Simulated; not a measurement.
# C on Ta(110): change of the work function

Wanted: Δφ(θ) for C/Ta(110), starting from the hollow site.

Method: plane-wave DFT, PBE, built-in PAW (set soft_1); PAW set soft_1.

Most raw output is cut from this account.

### Step 1. Set-up

The cell holds 4 atoms: 4 Ta. Cell: a = 2.867 Å, b = 2.867 Å, c = 25.022 Å, α = 90.0°, β = 90.0°, γ = 70.5°. Vacuum lies along c.

### Step 2. The clean slab

The bare slab comes first, as the zero from which every change is counted. The two lowest layers are held at bulk places and the upper ones relax. The dipole correction removes the false field that a one-sided slab makes across the periodic vacuum, so each face gets a flat vacuum level of its own.

Contents of input.yaml:

```yaml
crystal:
  lattice:
    - [2.3405234457, -1.655, 0.0]
    - [2.3405234457, 1.655, 0.0]
    - [0.0, 0.0, 25.0215703372]
  atoms:
    - { symbol: Ta, position: [0.0, 0.0, 0.3596896549] }
    - { symbol: Ta, position: [0.5, 0.5, 0.453229885] }
    - { symbol: Ta, position: [0.0, 0.0, 0.546770115] }
    - { symbol: Ta, position: [0.5, 0.5, 0.6403103451] }
kpoints:
  mp_grid: { grid: [12, 12, 1] }
hamiltonian:
  xc: pbe
  pseudopotentials: { kind: paw, paw: { folder: soft_1 } }
scf:
  occupations: { method: fermi_dirac, width: 0.1 }
  convergence: { dr2_threshold: 1.0e-08 }
efield:
  axis: 3
  dipole_correction: true
  ramp_position: 0.97
  ramp_width: 0.06
relax:
  f_tol: 0.02
  max_steps: 60
  constraints: [{ sites: [0, 1] }]
output:
  write_potential: true
  write_density: true
  volumetric_format: npy
```

Launch:

```sh
$ dft run input.yaml --threads 4 --pin off --max-ram 16384MiB --backend cpu --events-out ev --progress --plain --runs-dir out
```

Run time: 21 s. Hardware: 4 threads of Arm Neoverse V1, shared host; peak memory 0.57 GiB; 80 s of CPU time.

The steps of the relaxation:

```csv
step,energy less that of the first step (eV),largest force component (eV/Å)
1,0.0000,0.4146
2,0.0218,0.7813
3,-0.0194,0.0179
```

Relaxation step 2 was tried and not accepted.

The run keeps the 4 symmetry operations that it works with, so distortions that break them were not tested.

The atoms that moved most (Å):

```csv
atom,dx,dy,dz,length
Ta4,0.000,0.000,-0.089,0.089
```

The relaxed structure:

```cif
data_structure
_symmetry_space_group_name_H-M 'P 1'
_symmetry_Int_Tables_number 1
_cell_length_a 2.8665
_cell_length_b 2.8665
_cell_length_c 25.0216
_cell_angle_alpha 90.000
_cell_angle_beta 90.000
_cell_angle_gamma 70.529
_cell_volume 193.85
loop_
_atom_site_label
_atom_site_type_symbol
_atom_site_fract_x
_atom_site_fract_y
_atom_site_fract_z
_atom_site_occupancy
Ta1 Ta 0.00000 0.00000 0.35969 1
Ta2 Ta 0.50000 0.50000 0.45323 1
Ta3 Ta 0.00000 0.00000 0.54688 1
Ta4 Ta 0.50000 0.50000 0.63677 1
```

Numbers from this step:

```
energy at zero smearing        : -39730.6209 eV
work function, upper face      : 4.764 eV
work function, lower face      : 4.815 eV
dipole along the normal        : 0.002170 e·Å
step between the vacuum levels : -0.05068 eV
```

Running mean over 2.341 Å of the planar mean; the ramp of the sawtooth is left out. Table of electron's electrostatic potential energy less the Fermi level by z:

z (Å), electron's electrostatic potential energy less the Fermi level (eV) and a bar from the least value:
```
      3.5        4.8 ##############################
      4.0        4.8 ##############################
      4.5        4.8 ##############################
      5.0        4.8 ##############################
      5.5        4.8 ##############################
      6.0        4.6 ##############################
      6.5        4.2 #############################
      7.0        3.0 ##########################
      7.5       -0.2 ####################
      8.0       -4.9 ###########
      8.5       -8.5 ####
      9.0       -9.7 #
      9.5       -9.7 #
     10.0       -9.6 ##
     10.5       -9.6 ##
     11.0       -9.6 ##
     11.5       -9.6 ##
     12.0       -9.6 ##
     12.5       -9.6 ##
     13.0       -9.6 ##
     13.5       -9.6 ##
     14.0       -9.9 #
     14.5      -10.3 
     15.0      -10.4 
     15.5      -10.1 #
     16.0       -9.7 #
     16.5       -8.2 ####
     17.0       -4.3 ############
     17.5        0.3 #####################
     18.0        3.2 ###########################
     18.5        4.3 #############################
     19.0        4.6 ##############################
     19.5        4.7 ##############################
     20.0        4.7 ##############################
     20.5        4.8 ##############################
     21.0        4.8 ##############################
     21.5        4.8 ##############################
```

The relaxation took 3 steps and lowered the energy by 0.019 eV; the largest force on the free atoms ends at 0.018 eV/Å.

The work function of the upper face is 4.76 eV.

### Step 3. The covered slab, k-mesh 4×4×1, coverage 0.111 ML

System of this step: Ta36C (C/Ta(110)). The cell holds 37 atoms: 36 Ta and 1 C. Its edges and angles: a = 8.600 Å, b = 8.600 Å, c = 26.905 Å, α = 90.0°, β = 90.0°, γ = 70.5°. Vacuum lies along c.

The clean slab as it ended is repeated in the plane and the adsorbate is set on one face; the cell's size fixes the coverage, and the k-mesh shrinks with it to keep the sampling density about even. Adsorbate and upper layers relax, since the dipole depends on the height.

Contents of input.yaml:

```yaml
crystal:
  lattice:
    - [7.0215703371, -4.965, 0.0]
    - [7.0215703371, 4.965, 0.0]
    - [0.0, 0.0, 26.9046225242]
  atoms:
    - { symbol: Ta, position: [0.0, 0.0, 0.3345150073] }
    - { symbol: Ta, position: [0.1666666667, 0.1666666667, 0.4215083648] }
    - { symbol: Ta, position: [0.0, 0.0, 0.5086024952] }
    - { symbol: Ta, position: [0.1666666667, 0.1666666667, 0.5922049838] }
    - { symbol: Ta, position: [0.0, 0.3333333333, 0.3345150073] }
    - { symbol: Ta, position: [0.1666666667, 0.5, 0.4215083648] }
    - { symbol: Ta, position: [0.0, 0.3333333333, 0.5086024952] }
    - { symbol: Ta, position: [0.1666666667, 0.5, 0.5922049838] }
[... 25 atom lines left out ...]
    - { symbol: Ta, position: [0.8333333333, 0.8333333333, 0.4215083648] }
    - { symbol: Ta, position: [0.6666666667, 0.6666666667, 0.5086024952] }
    - { symbol: Ta, position: [0.8333333333, 0.8333333333, 0.5922049838] }
    - { symbol: C, position: [0.28, 0.28, 0.6654849927] }
kpoints:
  mp_grid: { grid: [4, 4, 1] }
hamiltonian:
  xc: pbe
  pseudopotentials: { kind: paw, paw: { folder: soft_1 } }
scf:
  occupations: { method: fermi_dirac, width: 0.1 }
  convergence: { dr2_threshold: 1.0e-08 }
efield:
  axis: 3
  dipole_correction: true
  ramp_position: 0.97
  ramp_width: 0.06
relax:
  f_tol: 0.02
  max_steps: 60
  constraints:
    - { sites: [0, 1, 4, 5, 8, 9, 12, 13, 16, 17, 20, 21, 24, 25, 28, 29, 32, 33] }
output:
  write_potential: true
  write_density: true
  volumetric_format: npy
```

Run time: 39 min. Hardware: 4 threads; peak memory 9.5 GiB; 2.6 h of CPU time.

Relaxation path:

```csv
step,energy less that of the first step (eV),largest force component (eV/Å)
1,0.0000,4.4673
2,-1.3614,4.7758
3,-2.4899,3.7001
4,-3.1153,1.4601
5,-3.3935,0.5830
6,-3.4986,0.3545
7,-3.6225,0.6408
8,-3.8409,0.8058
9,-4.1500,0.9059
10,-4.3553,0.8681
11,-4.4511,0.5663
12,-4.4732,0.2117
13,-4.4787,0.0279
14,-4.4790,0.0049
```

The run keeps the 2 symmetry operations that it works with, so distortions that break them were not tested.

The atoms that moved most (Å):

```csv
atom,dx,dy,dz,length
C37,0.749,0.000,-1.653,1.815
Ta8,0.000,0.397,0.121,0.415
Ta16,0.000,-0.397,0.121,0.415
Ta4,0.165,0.000,0.004,0.165
Ta20,-0.165,0.000,0.003,0.165
Ta12,0.097,0.064,0.035,0.122
Ta28,0.097,-0.064,0.035,0.122
Ta24,-0.097,-0.064,0.035,0.121
```

Final coordinates:

```cif
data_structure
_symmetry_space_group_name_H-M 'P 1'
_symmetry_Int_Tables_number 1
_cell_length_a 8.5996
_cell_length_b 8.5996
_cell_length_c 26.9046
_cell_angle_alpha 90.000
_cell_angle_beta 90.000
_cell_angle_gamma 70.529
_cell_volume 1875.90
loop_
_atom_site_label
_atom_site_type_symbol
_atom_site_fract_x
_atom_site_fract_y
_atom_site_fract_z
_atom_site_occupancy
Ta1 Ta 0.00000 0.00000 0.33452 1
Ta2 Ta 0.16667 0.16667 0.42151 1
Ta3 Ta 0.00314 0.00314 0.50820 1
Ta4 Ta 0.17842 0.17842 0.59234 1
Ta5 Ta 0.00000 0.33333 0.33452 1
Ta6 Ta 0.16667 0.50000 0.42151 1
Ta7 Ta 0.99830 0.33647 0.50876 1
Ta8 Ta 0.12671 0.53997 0.59671 1
Ta9 Ta 0.00000 0.66667 0.33452 1
Ta10 Ta 0.16667 0.83333 0.42151 1
Ta11 Ta 0.99394 0.67271 0.50633 1
Ta12 Ta 0.16715 0.84673 0.59352 1
Ta13 Ta 0.33333 0.00000 0.33452 1
Ta14 Ta 0.50000 0.16667 0.42151 1
Ta15 Ta 0.33647 0.99830 0.50876 1
Ta16 Ta 0.53997 0.12671 0.59671 1
Ta17 Ta 0.33333 0.33333 0.33452 1
Ta18 Ta 0.50000 0.50000 0.42151 1
Ta19 Ta 0.33331 0.33331 0.51254 1
Ta20 Ta 0.48826 0.48826 0.59232 1
Ta21 Ta 0.33333 0.66667 0.33452 1
Ta22 Ta 0.50000 0.83333 0.42151 1
Ta23 Ta 0.33018 0.66837 0.50875 1
Ta24 Ta 0.49949 0.82000 0.59351 1
Ta25 Ta 0.66667 0.00000 0.33452 1
Ta26 Ta 0.83333 0.16667 0.42151 1
Ta27 Ta 0.67271 0.99394 0.50633 1
Ta28 Ta 0.84673 0.16715 0.59352 1
Ta29 Ta 0.66667 0.33333 0.33452 1
Ta30 Ta 0.83333 0.50000 0.42151 1
Ta31 Ta 0.66837 0.33018 0.50875 1
Ta32 Ta 0.82000 0.49949 0.59351 1
Ta33 Ta 0.66667 0.66667 0.33452 1
Ta34 Ta 0.83333 0.83333 0.42151 1
Ta35 Ta 0.66350 0.66350 0.50819 1
Ta36 Ta 0.83332 0.83332 0.59279 1
C37 C 0.33334 0.33334 0.60404 1
```

This step gave:

```
energy at zero smearing        : -357827.6734 eV
work function, upper face      : 4.715 eV
work function, lower face      : 4.816 eV
dipole along the normal        : 0.03876 e·Å
step between the vacuum levels : -0.1006 eV
```

Running mean over 2.341 Å of the planar mean; the ramp of the sawtooth is left out. Electron's electrostatic potential energy less the Fermi level against z:

```csv
z (Å),electron's electrostatic potential energy less the Fermi level (eV)
3.5,4.82
4.0,4.81
4.5,4.81
5.0,4.80
5.5,4.76
6.0,4.62
6.5,4.21
7.0,2.98
7.5,-0.193
8.0,-4.90
8.5,-8.53
9.0,-9.71
9.5,-9.75
10.0,-9.65
10.5,-9.61
11.0,-9.59
11.5,-9.59
12.0,-9.60
12.5,-9.58
13.0,-9.58
13.5,-9.61
14.0,-9.74
14.5,-10.0
15.0,-10.2
15.5,-10.3
16.0,-10.1
16.5,-8.78
17.0,-5.02
17.5,-0.174
18.0,2.99
18.5,4.17
19.0,4.55
19.5,4.66
20.0,4.70
20.5,4.71
21.0,4.71
21.5,4.71
22.0,4.71
22.5,4.71
23.0,4.71
23.5,4.71
```

The relaxation took 14 steps and lowered the energy by 4.5 eV; the largest force on the free atoms ends at 0.0049 eV/Å.

The covered face has 4.72 eV, -0.05 eV against the clean one; the bare back face has moved by +0.00 eV, a measure of how thin the slab is. The added atoms end 0.2 Å over the highest substrate atom on average, so this is no overlayer any more.

### Step 4. The covered slab, k-mesh 6×6×1, coverage 0.25 ML

System of this step: Ta16C (C/Ta(110)). The cell holds 17 atoms: 16 Ta and 1 C. Its edges and angles: a = 5.733 Å, b = 5.733 Å, c = 26.905 Å, α = 90.0°, β = 90.0°, γ = 70.5°. Vacuum lies along c.

Another coverage, to see how the dipoles act on each other as their distance changes.

Contents of input.yaml:

```yaml
crystal:
  lattice:
    - [4.6810468914, -3.31, 0.0]
    - [4.6810468914, 3.31, 0.0]
    - [0.0, 0.0, 26.9046225242]
  atoms:
    - { symbol: Ta, position: [0.0, 0.0, 0.3345150073] }
    - { symbol: Ta, position: [0.25, 0.25, 0.4215083648] }
    - { symbol: Ta, position: [0.0, 0.0, 0.5086024952] }
    - { symbol: Ta, position: [0.25, 0.25, 0.5922049838] }
    - { symbol: Ta, position: [0.0, 0.5, 0.3345150073] }
    - { symbol: Ta, position: [0.25, 0.75, 0.4215083648] }
    - { symbol: Ta, position: [0.0, 0.5, 0.5086024952] }
    - { symbol: Ta, position: [0.25, 0.75, 0.5922049838] }
    - { symbol: Ta, position: [0.5, 0.0, 0.3345150073] }
    - { symbol: Ta, position: [0.75, 0.25, 0.4215083648] }
    - { symbol: Ta, position: [0.5, 0.0, 0.5086024952] }
    - { symbol: Ta, position: [0.75, 0.25, 0.5922049838] }
    - { symbol: Ta, position: [0.5, 0.5, 0.3345150073] }
    - { symbol: Ta, position: [0.75, 0.75, 0.4215083648] }
    - { symbol: Ta, position: [0.5, 0.5, 0.5086024952] }
    - { symbol: Ta, position: [0.75, 0.75, 0.5922049838] }
    - { symbol: C, position: [0.42, 0.42, 0.6654849927] }
kpoints:
  mp_grid: { grid: [6, 6, 1] }
hamiltonian:
  xc: pbe
  pseudopotentials: { kind: paw, paw: { folder: soft_1 } }
scf:
  occupations: { method: fermi_dirac, width: 0.1 }
  convergence: { dr2_threshold: 1.0e-08 }
efield:
  axis: 3
  dipole_correction: true
  ramp_position: 0.97
  ramp_width: 0.06
relax:
  f_tol: 0.02
  max_steps: 60
  constraints: [{ sites: [0, 1, 4, 5, 8, 9, 12, 13] }]
output:
  dos: { projected: true, e_range: [-8, 4] }
  write_potential: true
  write_density: true
  volumetric_format: npy
  elf: true
```

Elapsed: 12 min, on 4 threads; peak memory 2.9 GiB.

Step by step:

```csv
step,energy less that of the first step (eV),largest force component (eV/Å)
1,0.0000,4.5333
2,-1.3835,4.7699
3,-2.4926,3.4109
4,-3.0951,1.2794
5,-3.3515,0.3826
6,-3.4663,0.5619
7,-3.5944,0.6644
8,-3.7508,0.4970
9,-3.8262,0.5395
10,-3.9205,0.3137
11,-4.0096,0.4556
12,-4.0494,0.4005
13,-4.0569,0.2142
14,-4.0646,0.0485
15,-4.0649,0.0061
```

Forces are held to the 2 operations that the run works with; a distortion that breaks them can't arise in this run.

The atoms that moved most (Å):

```csv
atom,dx,dy,dz,length
C17,0.749,0.000,-1.739,1.893
Ta8,0.001,0.341,0.180,0.385
Ta12,0.001,-0.341,0.180,0.385
Ta4,0.181,0.000,0.006,0.181
Ta16,-0.180,0.000,0.006,0.180
Ta15,0.000,0.000,0.082,0.082
Ta3,0.000,0.000,-0.068,0.068
Ta11,0.000,0.000,-0.013,0.013
```

Final coordinates:

```cif
data_structure
_symmetry_space_group_name_H-M 'P 1'
_symmetry_Int_Tables_number 1
_cell_length_a 5.7331
_cell_length_b 5.7331
_cell_length_c 26.9046
_cell_angle_alpha 90.000
_cell_angle_beta 90.000
_cell_angle_gamma 70.529
_cell_volume 833.73
loop_
_atom_site_label
_atom_site_type_symbol
_atom_site_fract_x
_atom_site_fract_y
_atom_site_fract_z
_atom_site_occupancy
Ta1 Ta 0.00000 0.00000 0.33452 1
Ta2 Ta 0.25000 0.25000 0.42151 1
Ta3 Ta 0.00001 0.00001 0.50607 1
Ta4 Ta 0.26936 0.26936 0.59242 1
Ta5 Ta 0.00000 0.50000 0.33452 1
Ta6 Ta 0.25000 0.75000 0.42151 1
Ta7 Ta 0.99999 0.50003 0.50814 1
Ta8 Ta 0.19863 0.80151 0.59889 1
Ta9 Ta 0.50000 0.00000 0.33452 1
Ta10 Ta 0.75000 0.25000 0.42151 1
Ta11 Ta 0.50003 0.99999 0.50814 1
Ta12 Ta 0.80151 0.19863 0.59889 1
Ta13 Ta 0.50000 0.50000 0.33452 1
Ta14 Ta 0.75000 0.75000 0.42151 1
Ta15 Ta 0.50003 0.50003 0.51165 1
Ta16 Ta 0.73076 0.73076 0.59243 1
C17 C 0.50005 0.50005 0.60087 1
```

Numbers from this step:

| Quantity | Value |
| --- | --- |
| energy at zero smearing | -159174.1090 eV |
| work function, upper face | 4.558 eV |
| work function, lower face | 4.821 eV |
| dipole along the normal | 0.04503 e·Å |
| step between the vacuum levels | -0.2629 eV |

The density of states has structure finer than the step of the table below, so its rows give means over 0.25 eV, whole bins alone (the curve runs from -8 to 1.98 eV). Peaks (eV: height): -2.200: 29.7, -1.440: 31.9, -1.350: 30.5, -1.260: 34.2, -1.110: 37.1, -0.780: 31.8, -0.360: 29.5.

Table of density of states by energy, zero at the Fermi level; means over each step:

```csv
energy (eV),density of states (states/eV a cell)
-7.50,0
-7.25,0.469
-7.00,0.919
-6.75,1.00
-6.50,1.16
-6.25,1.49
-6.00,1.69
-5.75,5.03
-5.50,2.56
-5.25,4.32
-5.00,4.39
-4.75,8.36
-4.50,7.24
-4.25,7.34
-4.00,9.75
-3.75,8.94
-3.50,10.7
-3.25,12.4
-3.00,15.5
-2.75,13.1
-2.50,12.7
-2.25,16.0
-2.00,11.5
-1.75,10.2
-1.50,25.3
-1.25,26.6
-1.00,24.9
-0.75,23.9
-0.50,24.2
-0.25,24.1
0.00,22.5
0.25,17.1
0.50,12.4
0.75,10.6
1.00,10.3
1.25,11.8
1.50,10.3
1.75,10.6
```

Projected DOS per atom over height of the atomic layer and energy from the Fermi level. Layers: Ta4 Ta4 Ta4 Ta4C from below.

Ten even steps from '0' (0.00 states/eV) to '9' (2.00 states/eV), each cell a mean:
```
4223
3223
3122
5324
8545
9665
8776
8975
2233
3345
4442
3542
2322
1222
1123
0012
0001
0000
0000
0000
0000
0000
```
Columns: height of the atomic layer (Å) from 9 to 16.1; rows upwards: energy from the Fermi level (eV) from -7.96 to 1.95.

ELF in the ca plane at fractional y = 0.500, with atoms of Ta and C within 0.2 Å of it. It is the smooth field of the valence electrons, not physical close to the nuclei.

Ten even steps from '0' (0.00) to '9' (0.78), each cell a mean:
```
49768446545535967834654566542100000000000000
26886356444543688424433455432100000000000000
33443455434554333345322344321000000000000000
44444565334566433465333443210000000000000000
33443455434564333334457765310000000000000000
26886356444642588623799997420000000000000000
49668446545633866943874798521000000000000000
59448546555634944943851598521000000000000000
38887346545643788833888998520000000000000000
23664355434553356424578986310000000000000000
43334565334565333454334554210000000000000000
43334565334565333455322344321000000000000000
23664355434552465335433345431000000000000000
38988346545534889724544456532100000000000000
59438546555536835944665666642100000000000000
```
Columns run along c (16.0 Å, from fractional 0.30 to 0.90 of the cell), rows up along a (5.7 Å). Atoms in or near the plane, at fractional coordinates: Ta at (0.33, 0.00), Ta at (0.51, 0.00), Ta at (0.33, 0.50), Ta at (0.51, 0.50), C at (0.60, 0.50).

Electrostatic potential energy in the ca plane at fractional y = 0.500, with atoms of Ta and C within 0.2 Å of it. With pseudopotentials it is smooth inside the atoms' cores, unlike the true potential.

Ten even steps from '0' (-53 eV) to '9' (8 eV), each cell a mean:
```
62001689999985100379999999999999999999999999
75335799999997433589988999999999999999999999
88778999888998877899888899999999999999999999
98889999888999988999988899999999999999999999
88778999888999877889988999999999999999999999
75335799999998533579876799999999999999999999
62001689999986200168831279999999999999999999
61001589999986100158720179999999999999999999
73113689999997311368853589999999999999999999
87556899989998755689988899999999999999999999
98888999888999888899988999999999999999999999
98888999888999888899888899999999999999999999
87556899989998655789988899999999999999999999
73113689999986201479999999999999999999999999
61001589999985000268999999999999999999999999
```
Columns run along c (16.0 Å, from fractional 0.30 to 0.90 of the cell; values clipped at the 3rd and 97th percentile), rows up along a (5.7 Å). Atoms in or near the plane, at fractional coordinates: Ta at (0.33, 0.00), Ta at (0.51, 0.00), Ta at (0.33, 0.50), Ta at (0.51, 0.50), C at (0.60, 0.50).

Valence density in the ca plane at fractional y = 0.500, with atoms of Ta and C within 0.2 Å of it. It is the smooth field of the valence electrons, not physical close to the nuclei.

Ten even steps from '0' (0.0 e/Å³) to '9' (4.5 e/Å³), each cell a mean:
```
16997100000002799510000000000000000000000000
02552000000001354200000000000000000000000000
00110000000000011000000000000000000000000000
00000000000000000000000000000000000000000000
00110000000000011000001000000000000000000000
02553100000000255300112100000000000000000000
16997200000001699710123310000000000000000000
17998200000001799820133310000000000000000000
14885100000001488510123210000000000000000000
01221000000000122100011100000000000000000000
00000000000000000000000000000000000000000000
00000000000000000000000000000000000000000000
01221000000000122100000000000000000000000000
14885100000001588310000000000000000000000000
17998200000003899610000000000000000000000000
```
Columns run along c (16.0 Å, from fractional 0.30 to 0.90 of the cell), rows up along a (5.7 Å). Atoms in or near the plane, at fractional coordinates: Ta at (0.33, 0.00), Ta at (0.51, 0.00), Ta at (0.33, 0.50), Ta at (0.51, 0.50), C at (0.60, 0.50).

The relaxation took 15 steps and lowered the energy by 4.1 eV; the largest force on the free atoms ends at 0.0061 eV/Å.

By hand: a sheet of dipoles makes a step −p/(ε₀A) in the electron's potential. With e/ε₀ = 180.95 V·Å, p = 0.04503 e·Å and A = 30.99 Å², that is −180.95 × (0.04503) / 30.99 = -0.263 eV, and the two vacuum levels of the run differ by -0.263 eV.

The covered face has 4.56 eV, -0.21 eV against the clean one; the bare back face has moved by +0.01 eV, a measure of how thin the slab is. The added atoms end 0.1 Å over the highest substrate atom on average, so this is no overlayer any more.

[end of part 1 of 2]

[Logs are printed without paths, hosts, clocks, repeated set-up lines and the standing remarks that a program may print on its own settings, such as how far it seeks lower states.]

[Hosts, paths, dates, database ids (printed as entryN), source tags and the programs' standing remarks are cut or masked in the printed files.]

[Maps of the electrostatic potential energy from the program leave out the sawtooth potential of an applied field or a dipole correction, so their vacuum need not be flat; planar profiles and work functions include it.]

[The density of states shown here was stored with 400 of the rows of the run's finer table, so its peaks can read low, often by over a quarter, or be missed, and its means over a window can be off by a tenth or more.]
